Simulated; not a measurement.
# Stack of 1T-HgF2 under H-CC-Cl chair, upper layer turned by 180° in a perpendicular field, part 2 of 4

What dipole does a perpendicular field induce in the stack of 1T-HgF2 under H-CC-Cl chair, upper layer turned by 180°? A positive field points along +c.

Plane-wave DFT, PBEsol-D3(BJ), built-in PAW (the session's first sound run).

So far. Step 2 (Relaxation): The lattice constant a goes from 2.538 to 2.845 Å.

In doubt: Bader basins on short bonds can need a finer grid (steps 3, 8), which would bear on Bader charges.

**3. Single point, field 0**

A sawtooth potential applies the field, turning back in the middle of the vacuum. With the dipole correction the typed value is the field outside the slab. The induced dipole is small, so the SCF threshold is tight.

The cell differs from the one that the last finished run ended in (c 47.849 → 27.006 Å).

File input.yaml:

```yaml
crystal:
  lattice:
    - [2.8445468517, 0.0, 0.0]
    - [-1.4222734259, 2.4634498358, 0.0]
    - [0.0, 0.0, 27.0060758765]
  atoms:
    - { symbol: F, position: [0.6666666667, 0.3333333333, 0.3332583394] }
    - { symbol: Hg, position: [0.0, 0.0, 0.3924118749] }
    - { symbol: F, position: [0.3333333333, 0.6666666667, 0.454300601] }
    - { symbol: Cl, position: [0.6666666667, 0.3333333333, 0.5432549221] }
    - { symbol: C, position: [0.6666666667, 0.3333333333, 0.6082338132] }
    - { symbol: C, position: [0.0, 0.0, 0.6257142603] }
    - { symbol: H, position: [0.0, 0.0, 0.6667416606] }
kpoints:
  mp_grid: { grid: [24, 24, 1] }
  band_path:
    path: [[0, 0, 0], [0.5, 0, 0], [0.33333333, 0.33333333, 0], [0, 0, 0]]
    npoints: 16
hamiltonian:
  xc: pbesol
  dispersion: d3bj
scf:
  occupations: { method: fermi_dirac, width: 0.02585 }
  convergence: { dr2_threshold: 1.0e-10 }
efield:
  axis: 3
  dipole_correction: true
  ramp_position: 0.97
  ramp_width: 0.06
  amplitude: 0
output:
  dos: { projected: true, e_range: [-6, 5] }
  bader: true
  write_potential: true
  write_density: true
  volumetric_format: npy
  elf: true
```

The run is started by

```
> dft run input.yaml --threads 4 --pin off --max-ram 6144MiB --backend cpu --events-out ev --progress --plain --runs-dir out
```

Numbers of over 12 decimals in the logs are rounded to 6 here.

What it wrote:

```text
[...]
Crystal: 7 atoms, lattice volume = 189.242 Å³
Basis set: ecut = 420 eV, 3703 PW (Γ)
Bands: 32, of which v1, the nominal top of the filled ones, is band 25 counted from 1 (24 counted from 0)
Symmetry: 6 space group operations
[...]
k-points: 61 of 576 (time reversal used)
[...]
SCF iter   1: F=—  HF=-16835.250582 eV  |F-HF|=—  |Δ(HF+E_count)|=         —  Δρ=1.28e-2  dr2=1.52e0  ethr=1.77e-3  p=0.260 e·Å  D=2.49e-1 V/Å  ΔV_dip=-6.72 eV  dr2_dipole=4.13e-1  V_vac-E_F(+/−)=1.73/8.46 eV  ⟨swp⟩=9.7  Hψ=11088  notcnv=0  defer=3
efield: sawtooth ramp at fractional position 0.9700 (set: `efield.ramp_position`, or a place that a band, a saddle search or an elastic batch's reference lends), width 0.0600; the density the first Hamiltonian is built on has a dipole p = 0.260 e·Å; the dipole correction subtracts the counter field D = 2.49e-1 V/Å, which shifts the + side's vacuum level by -6.72 eV against the − side's; the planar-averaged density in the ramp window peaks in size at 2.6e-5 e/Å³
[...]
SCF iter   2: F=—  HF=-16835.368609 eV  |F-HF|=—  |Δ(HF+E_count)|=   1.18e-1  Δρ=2.35e-2  dr2=7.99e0  ethr=1.77e-3  p=0.118 e·Å  D=1.13e-1 V/Å  ΔV_dip=-3.06 eV  dr2_dipole=2.65e0  V_vac-E_F(+/−)=3.74/6.80 eV  ⟨swp⟩=3.0  Hψ=3400  notcnv=0  defer=132  recentre
[...]
SCF iter  13: F=-16835.010426 eV  HF=-16835.010426 eV  |F-HF|=9.46e-11  |Δ(HF+E_count)|=  6.18e-10  Δρ=1.55e-7  dr2=2.85e-11  ethr=1.00e-12  p=0.230 e·Å  D=2.20e-1 V/Å  ΔV_dip=-5.95 eV  dr2_dipole=1.07e-12  V_vac-E_F(+/−)=2.42/8.37 eV  ⟨swp⟩=12.5  Hψ=7118  notcnv=0
SCF 1 converged in 13 iterations: F = -16835.010426 eV  dr2 = 2.85e-11
[...]
NSCF: frozen V_eff on 49 k-points
efield: sawtooth ramp at fractional position 0.9700 (kept from the solve that this one continues, or follows in the run), width 0.0600; the density the first Hamiltonian is built on has a dipole p = 0.230 e·Å; the dipole correction subtracts the counter field D = 2.20e-1 V/Å, which shifts the + side's vacuum level by -5.95 eV against the − side's; the planar-averaged density in the ramp window peaks in size at 8.0e-6 e/Å³
[...]
SCF converged after 13 iterations
Free energy (F): -16835.010426 eV
[...]
Internal energy: -16835.008559 eV  (E = F + TS)
E sigma→0 (E₀):  -16835.009492 eV
Entropy (-TS):   -0.001867 eV (-0.267 meV/atom)
Fermi energy:    0.328553 eV
Dipole field:    D = 0.220326 V/Å  (p = 0.230421 e·Å, saw-weighted, corrected)
Work function:   Φ+ = 2.4204 eV   Φ− = 8.3705 eV
Levels:          The Fermi level and band energies are counted from a zero that moves with the ramp; work functions are not
[...]
--- Band table (eV; the first three rows and the last of 61) ---
  k-point 0: bands = [... 21 lower, -1.6001, -1.6001, -0.1394, 0.5409, 0.5409, 2.0336, 3.0783, 3.3641, ... 3 higher]
  k-point 1: bands = [... 21 lower, -1.6430, -1.6026, -0.0850, 0.4021, 0.5176, 2.0710, 3.1973, 3.4132, ... 3 higher]
  k-point 2: bands = [... 21 lower, -1.7594, -1.6090, 0.0085, 0.0721, 0.4480, 2.1809, 3.4320, 3.5734, ... 3 higher]
  k-point 60: bands = [... 21 lower, -3.3032, -3.2193, -1.7937, -1.7054, 4.4992, 4.8932, 5.7657, 7.0967, ... 3 higher]
--- Bader charges: 7 sites ---
  site symbol  charge [e]  shift [e]
     0      F     -0.5228     0.0017
     1     Hg      0.9953     0.0028
     2      F     -0.5893     0.0011
     3     Cl     -0.0211     0.0005
     4      C      0.1268     0.0005
     5      C     -0.0253     0.0087
     6      H      0.0364     0.0086
  estimated error of the sums over rays = 5.8e-4 e
```

The job ended after 32 s (4 threads of Arm Neoverse V1, shared host; peak memory 0.74 GiB).

This step gave:

```
energy at zero smearing        : -16835.0095 eV
work function, upper face      : 2.420 eV
work function, lower face      : 8.371 eV
dipole along the normal        : 0.2304 e·Å
step between the vacuum levels : -5.950 eV
```

Running mean over a fixed 2.7 Å (it still follows the layers) of the planar mean; the ramp of the sawtooth is left out. Electron's electrostatic potential energy less the Fermi level against z:

| z (Å) | electron's electrostatic potential energy less the Fermi level (eV) |
| --- | --- |
| 3.5 | 8.37 |
| 4.0 | 8.37 |
| 4.5 | 8.37 |
| 5.0 | 8.37 |
| 5.5 | 8.37 |
| 6.0 | 8.37 |
| 6.5 | 8.35 |
| 7.0 | 8.22 |
| 7.5 | 7.09 |
| 8.0 | 5.02 |
| 8.5 | 3.03 |
| 9.0 | -0.699 |
| 9.5 | -5.53 |
| 10.0 | -8.77 |
| 10.5 | -8.76 |
| 11.0 | -8.86 |
| 11.5 | -7.43 |
| 12.0 | -3.26 |
| 12.5 | 0.407 |
| 13.0 | 0.673 |
| 13.5 | -0.914 |
| 14.0 | -1.96 |
| 14.5 | -2.98 |
| 15.0 | -5.35 |
| 15.5 | -8.51 |
| 16.0 | -8.92 |
| 16.5 | -7.43 |
| 17.0 | -7.14 |
| 17.5 | -6.08 |
| 18.0 | -2.91 |
| 18.5 | 0.246 |
| 19.0 | 1.41 |
| 19.5 | 2.06 |
| 20.0 | 2.35 |
| 20.5 | 2.40 |
| 21.0 | 2.42 |
| 21.5 | 2.42 |
| 22.0 | 2.42 |
| 22.5 | 2.42 |
| 23.0 | 2.42 |
| 23.5 | 2.42 |

The density of states has structure finer than the step of the table below, so its rows give means over 0.2 eV, whole bins alone (the curve runs from -6 to 1.99 eV). Peaks (eV: height): -5.83: 16.6, -5.04: 7.21, -3.82: 9.05, -3.44: 11.5, -2.69: 6.01, -2.25: 8.75, -1.97: 20.8.

Density of states against energy, zero at the Fermi level; means over each step:

| energy (eV) | density of states (states/eV a cell) |
| --- | --- |
| -5.8 | 7.71 |
| -5.6 | 2.79 |
| -5.4 | 2.91 |
| -5.2 | 2.46 |
| -5.0 | 3.28 |
| -4.8 | 3.07 |
| -4.6 | 3.91 |
| -4.4 | 3.38 |
| -4.2 | 3.89 |
| -4.0 | 3.97 |
| -3.8 | 4.62 |
| -3.6 | 3.61 |
| -3.4 | 7.59 |
| -3.2 | 5.28 |
| -3.0 | 3.72 |
| -2.8 | 3.02 |
| -2.6 | 1.39 |
| -2.4 | 2.53 |
| -2.2 | 6.62 |
| -2.0 | 11.6 |
| -1.8 | 1.66 |
| -1.6 | 0.865 |
| -1.4 | 0.938 |
| -1.2 | 1.27 |
| -1.0 | 1.11 |
| -0.8 | 0.854 |
| -0.6 | 0.750 |
| -0.4 | 0.880 |
| -0.2 | 0.985 |
| 0.0 | 0.802 |
| 0.2 | 0.798 |
| 0.4 | 0.568 |
| 0.6 | 0.634 |
| 0.8 | 0.658 |
| 1.0 | 0.631 |
| 1.2 | 0.586 |
| 1.4 | 0.554 |
| 1.6 | 0.496 |
| 1.8 | 0.780 |

Projected DOS per atom over height of the atomic layer and energy from the Fermi level. Layers: F Hg F Cl C C H from below.

Ten even steps from '_' (0.00 states/eV) to '@' (3.22 states/eV), each cell a mean:
```
______________
______________
______________
______________
______________
______..______
______..______
______::______
______--______
______::______
**::--..______
@@--++..______
..__....______
::__++..______
++::%%..______
--::--..______
--..--::______
--__--::______
......::....__
__::__......__
__::__......__
..**..----::__
```
Columns: height of the atomic layer (Å) from 9 to 18.0 (not evenly spaced); rows upwards: energy from the Fermi level (eV) from -5.96 to 1.96.

The electronic bands at the labelled points (eV, zero at the Fermi level):

| point | band 22 | band 23 | band 24 | band 25 | band 26 | band 27 | band 28 | band 29 |
| --- | --- | --- | --- | --- | --- | --- | --- | --- |
| Γ | -1.93 | -1.93 | -0.47 | 0.21 | 0.21 | 1.71 | 2.75 | 3.04 |
| halfway | -2.76 | -2.40 | -1.96 | -0.49 | 0.59 | 2.70 | 3.24 | 4.45 |
| M | -3.17 | -1.95 | -1.92 | -1.11 | 2.61 | 3.14 | 3.61 | 4.11 |
| halfway | -3.42 | -2.42 | -2.15 | -1.90 | 3.80 | 4.18 | 4.27 | 4.75 |
| K | -3.63 | -3.55 | -2.12 | -2.03 | 4.17 | 4.56 | 5.44 | 6.77 |
| halfway | -2.97 | -2.23 | -2.07 | -1.26 | 0.87 | 3.30 | 4.14 | 4.85 |
| Γ | -1.93 | -1.93 | -0.47 | 0.21 | 0.21 | 1.71 | 2.75 | 3.04 |

Valence density in the ca plane at fractional y = 0.333, with atoms of F and Cl and C within 0.2 Å of it. It is the smooth field of the valence electrons, not physical close to the nuclei.

Ten steps, logarithmic in the rise over the least value, from '0' (0 e/Å³) to '9' (11 e/Å³), each cell a mean:
```
00000000000000000135543333211110124554334432
00000000000000000258973222110000135555555542
00000000000000000269984221110000145345555542
00000000000000000147863222111000135555455542
00000000000000000024543333222110124554334432
00000000000000000001223455323321012332123332
00000000000000000000113565433321011221112332
00000000000000000011223454322321012332223332
```
Columns run along c (16.0 Å, from fractional 0.07 to 0.66 of the cell), rows up along a (2.8 Å). Atoms in or near the plane, at fractional coordinates: F at (0.33, 0.67), Cl at (0.54, 0.67), C at (0.61, 0.67).

ELF in the ca plane at fractional y = 0.333, with atoms of F and Cl and C within 0.2 Å of it. It is the smooth field of the valence electrons, not physical close to the nuclei.

Ten even steps from '0' (0.00) to '9' (0.90), each cell a mean:
```
00000000000000001368862122111210179998557873
00000000000000002588784111100000289767874574
00000000000000002687685111000000388537971264
00000000000000001588883111100000289877875673
00000000000000000357751232112320069997457873
00000000000000000012211344214651025663125764
00000000000000000000002444215762001211014654
00000000000000000023311343214541026774126764
```
Columns run along c (16.0 Å, from fractional 0.07 to 0.66 of the cell), rows up along a (2.8 Å). Atoms in or near the plane, at fractional coordinates: F at (0.33, 0.67), Cl at (0.54, 0.67), C at (0.61, 0.67).

Electrostatic potential energy in the ca plane at fractional y = 0.333, with atoms of F and Cl and C within 0.2 Å of it. With pseudopotentials it is smooth inside the atoms' cores, unlike the true potential.

Ten even steps from '0' (-48 eV) to '9' (6 eV), each cell a mean:
```
88877899999986346875689999999999999999999999
38888899999972003620168999999999999999999999
17888999999960001510058999999999999999999999
48888899999972003731279999999999999999999999
88777899999997557876789999999999999999999999
98645789999999889998888999999999999999999999
98534789999999999998888999999999999999999999
98655789999999889988889999999999999999999999
```
Columns run along c (16.0 Å, from fractional 0.35 to 0.94 of the cell; values clipped at the 3rd and 97th percentile), rows up along a (2.8 Å). Atoms in or near the plane, at fractional coordinates: Cl at (0.54, 0.67), C at (0.61, 0.67).

The work function of the upper face is 2.42 eV.

**4. Atoms held, field 0.03 V/Å**

Edit input.yaml of step 3 so:

```diff
@@ -29,6 +29,4 @@
   ramp_width: 0.06
-  amplitude: 0
+  amplitude: 0.03
 output:
-  dos: { projected: true, e_range: [-6, 5] }
-  bader: true
   write_potential: true
@@ -36,2 +34 @@
   volumetric_format: npy
-  elf: true
```

What it wrote:

```text
[...]
Crystal: 7 atoms, lattice volume = 189.242 Å³
Basis set: ecut = 420 eV, 3703 PW (Γ)
Bands: 32, of which v1, the nominal top of the filled ones, is band 25 counted from 1 (24 counted from 0)
Symmetry: 6 space group operations
[...]
k-points: 61 of 576 (time reversal used)
[...]
k-point 0: bands = [... 21 lower, -1.6076, -1.6076, -0.1458, 0.5400, 0.5400, 2.0952, 3.0895, 3.5029, ... 3 higher]
  k-point 1: bands = [... 21 lower, -1.6505, -1.6101, -0.0913, 0.4013, 0.5167, 2.1324, 3.2130, 3.5477, ... 3 higher]
  k-point 2: bands = [... 21 lower, -1.7669, -1.6165, 0.0067, 0.0669, 0.4470, 2.2414, 3.4740, 3.6817, ... 3 higher]
  k-point 60: bands = [... 21 lower, -3.3048, -3.2258, -1.7995, -1.7132, 4.4934, 4.8957, 5.7742, 7.0912, ... 3 higher]
[key lines of the parts left out:]
SCF converged after 16 iterations
Free energy (F): -16835.017501 eV
Fermi energy:    0.325795 eV
Dipole field:    D = 0.230658 V/Å  (p = 0.241227 e·Å, saw-weighted, corrected)
```

The job ended after 22 s (4 threads; peak memory 0.72 GiB; 86 s of CPU time).

The dipole is 0.241 e·Å, 0.0108 e·Å from its value without field.

**5. Atoms held, field -0.03 V/Å**

Edit input.yaml of step 4 so:

```diff
@@ -29,3 +29,3 @@
   ramp_width: 0.06
-  amplitude: 0.03
+  amplitude: -0.03
 output:
```

What it wrote:

```text
[...]
Crystal: 7 atoms, lattice volume = 189.242 Å³
Basis set: ecut = 420 eV, 3703 PW (Γ)
Bands: 32, of which v1, the nominal top of the filled ones, is band 25 counted from 1 (24 counted from 0)
Symmetry: 6 space group operations
[...]
k-points: 61 of 576 (time reversal used)
[...]
k-point 0: bands = [... 21 lower, -1.5926, -1.5926, -0.1332, 0.5417, 0.5417, 1.9692, 3.0585, 3.2327, ... 3 higher]
  k-point 1: bands = [... 21 lower, -1.6355, -1.5951, -0.0787, 0.4029, 0.5184, 2.0070, 3.1599, 3.2992, ... 3 higher]
  k-point 2: bands = [... 21 lower, -1.7519, -1.6015, 0.0101, 0.0774, 0.4489, 2.1178, 3.3328, 3.5211, ... 3 higher]
  k-point 60: bands = [... 21 lower, -3.3016, -3.2129, -1.7879, -1.6976, 4.5049, 4.8905, 5.7571, 7.1022, ... 3 higher]
[key lines of the parts left out:]
SCF converged after 16 iterations
Free energy (F): -16835.003675 eV
Fermi energy:    0.331124 eV
Dipole field:    D = 0.209989 V/Å  (p = 0.219610 e·Å, saw-weighted, corrected)
```

Run time: 23 s. Hardware: 4 threads; peak memory 0.72 GiB; 90 s of CPU time.

The dipole is 0.220 e·Å, -0.0108 e·Å from its value without field.

**6. Atoms held, field 0.15 V/Å**

Edit input.yaml of step 5 so:

```diff
@@ -29,3 +29,3 @@
   ramp_width: 0.06
-  amplitude: -0.03
+  amplitude: 0.15
 output:
```

What it wrote:

```text
[...]
Crystal: 7 atoms, lattice volume = 189.242 Å³
Basis set: ecut = 420 eV, 3703 PW (Γ)
Bands: 32, of which v1, the nominal top of the filled ones, is band 25 counted from 1 (24 counted from 0)
Symmetry: 6 space group operations
[...]
k-points: 61 of 576 (time reversal used)
[...]
k-point 0: bands = [... 21 lower, -1.6379, -1.6379, -0.1716, 0.5349, 0.5349, 2.3204, 3.1191, 4.0365, ... 3 higher]
  k-point 1: bands = [... 21 lower, -1.6807, -1.6403, -0.1171, 0.3964, 0.5115, 2.3568, 3.2454, 4.0795, ... 3 higher]
  k-point 2: bands = [... 21 lower, -1.7972, -1.6468, -0.0038, 0.0472, 0.4415, 2.4634, 3.5168, 4.2028, ... 3 higher]
  k-point 60: bands = [... 21 lower, -3.3115, -3.2524, -1.8233, -1.7448, 4.4699, 4.9043, 5.8065, 7.0686, ... 3 higher]
[key lines of the parts left out:]
SCF converged after 15 iterations
Free energy (F): -16835.049039 eV
Fermi energy:    0.312824 eV
Dipole field:    D = 0.271939 V/Å  (p = 0.284399 e·Å, saw-weighted, corrected)
```

The job ended after 22 s (4 threads; peak memory 0.72 GiB).

The dipole is 0.284 e·Å, 0.0540 e·Å from its value without field.

**7. Atoms held, field 0.25 V/Å**

Edit input.yaml of step 6 so:

```diff
@@ -29,3 +29,3 @@
   ramp_width: 0.06
-  amplitude: 0.15
+  amplitude: 0.25
 output:
```

What it wrote:

```text
[...]
Crystal: 7 atoms, lattice volume = 189.242 Å³
Basis set: ecut = 420 eV, 3703 PW (Γ)
Bands: 32, of which v1, the nominal top of the filled ones, is band 25 counted from 1 (24 counted from 0)
Symmetry: 6 space group operations
[...]
k-points: 61 of 576 (time reversal used)
[...]
k-point 0: bands = [... 21 lower, -1.6635, -1.6635, -0.1939, 0.5293, 0.5293, 2.4875, 3.1407, 4.3745, ... 3 higher]
  k-point 1: bands = [... 21 lower, -1.7064, -1.6660, -0.1394, 0.3910, 0.5058, 2.5238, 3.2668, 4.4178, ... 3 higher]
  k-point 2: bands = [... 21 lower, -1.8229, -1.6724, -0.0167, 0.0327, 0.4355, 2.6293, 3.5377, 4.5215, ... 3 higher]
  k-point 60: bands = [... 21 lower, -3.3175, -3.2754, -1.8437, -1.7717, 4.4496, 4.9101, 5.8319, 7.0492, ... 3 higher]
[key lines of the parts left out:]
SCF converged after 13 iterations
Free energy (F): -16835.079275 eV
Fermi energy:    0.299877 eV
Dipole field:    D = 0.306288 V/Å  (p = 0.320322 e·Å, saw-weighted, corrected)
```

The job ended after 22 s (4 threads; peak memory 0.72 GiB).

The dipole is 0.320 e·Å, 0.0899 e·Å from its value without field.

**8. Single point, field -0.25 V/Å**

Edit input.yaml of step 7 so:

```diff
@@ -29,4 +29,6 @@
   ramp_width: 0.06
-  amplitude: 0.25
+  amplitude: -0.25
 output:
+  dos: { projected: true, e_range: [-6, 5] }
+  bader: true
   write_potential: true
@@ -34 +36,2 @@
   volumetric_format: npy
+  elf: true
```

What it wrote:

```text
[...]
Crystal: 7 atoms, lattice volume = 189.242 Å³
Basis set: ecut = 420 eV, 3703 PW (Γ)
Bands: 32, of which v1, the nominal top of the filled ones, is band 25 counted from 1 (24 counted from 0)
Symmetry: 6 space group operations
[...]
k-points: 61 of 576 (time reversal used)
[...]
k-point 60: bands = [... 21 lower, -3.2868, -3.1689, -1.7481, -1.6434, 4.5440, 4.8664, 5.6891, 7.1397, ... 3 higher]
--- Bader charges: 7 sites ---
  site symbol  charge [e]  shift [e]
     0      F     -0.5151     0.0017
     1     Hg      0.9969     0.0028
     2      F     -0.5896     0.0011
     3     Cl     -0.0210     0.0006
     4      C      0.1272     0.0005
     5      C     -0.0243     0.0087
     6      H      0.0259     0.0086
  estimated error of the sums over rays = 5.6e-4 e
[key lines of the parts left out:]
SCF converged after 16 iterations
Free energy (F): -16834.964102 eV
Fermi energy:    0.344136 eV
Dipole field:    D = 0.133874 V/Å  (p = 0.140008 e·Å, saw-weighted, corrected)
```

It took 37 s on 4 threads; peak memory 0.73 GiB; 2.4 min of CPU time.

The dipole is 0.140 e·Å, -0.0904 e·Å from its value without field.

[end of part 2 of 4]

[Logs are printed without paths, hosts, clocks, repeated set-up lines and the standing remarks that a program may print on its own settings, such as how far it seeks lower states.]

[Hosts, paths, dates, database ids (printed as entryN), source tags and the programs' standing remarks are cut or masked in the printed files.]

[Maps of the electrostatic potential energy from the program leave out the sawtooth potential of an applied field or a dipole correction, so their vacuum need not be flat; planar profiles and work functions include it.]
